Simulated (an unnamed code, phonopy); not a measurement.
# Calculated records

**Mg2B (hypothetical, Fm-3m): phonons against volume**

The structure is cubic, space group Fm-3m (No. 225). The conventional cell has a = 5.759 Å, b = 5.759 Å, c = 5.759 Å, α = 90.00°, β = 90.00°, γ = 90.00°. Nearest to Mg lie 4 B at 2.49 Å. B has 8 Mg at 2.49 Å nearest. Farther neighbours are not listed.

```xyz
3
Lattice="0.0000 2.8795 2.8795 2.8795 0.0000 2.8795 2.8795 2.8795 0.0000" Properties=species:S:1:pos:R:3 pbc="T T T"
Mg    1.4398    1.4398    1.4398
Mg    4.3193    4.3193    4.3193
B     0.0000    0.0000    0.0000
```

```yaml
method: DFT PBEsol, scalar-relativistic, plane waves, PAW (and 1 further level or step)
program: the unnamed code and phonopy 4.10.0
settings_of_one_run: cutoff 420 eV, 12×12×12 k-mesh, Methfessel-Paxton occupations, smearing width 0.2 eV, 4×4×4 q-mesh
cost: 17 runs, 29 min in all on 4 threads of Arm Neoverse V1, shared host (the runs of this entry)
notes: The structure was built from a prototype and need not be the compound’s stable phase. The fit leaves out the electrons’ free energy, which adds to C_P and to the expansion of a metal at high temperature.
volume_expansion_coefficient_at_300_k: 48.9 1e-6/K
isothermal_bulk_modulus_at_300_k: 63.54 GPa
c_p_at_300_k: 21.78 J/mol-atom/K
grueneisen_parameter_at_300_k: 1.424
mean_mode_grueneisen_parameter_at_300_k: 1.39
```

Near room temperature Mg2B (hypothetical) expands by 48.9 × 10⁻⁶/K in volume by PBEsol, with C_P = 21.8 J/(mol K) per mole of atoms and B_T = 63.5 GPa. The table stops at 625 K because beyond it the fitted volume comes within 1 % of the largest computed cell, where the fit loses its support.

[Logs are printed without paths, hosts, clocks, repeated set-up lines and the standing remarks that a program may print on its own settings, such as how far it seeks lower states.]

[Hosts, paths, dates, database ids (printed as entryN), source tags and the programs' standing remarks are cut or masked in the printed files.]

[A step with changed settings may run another functional than the one named; its input shows which.]
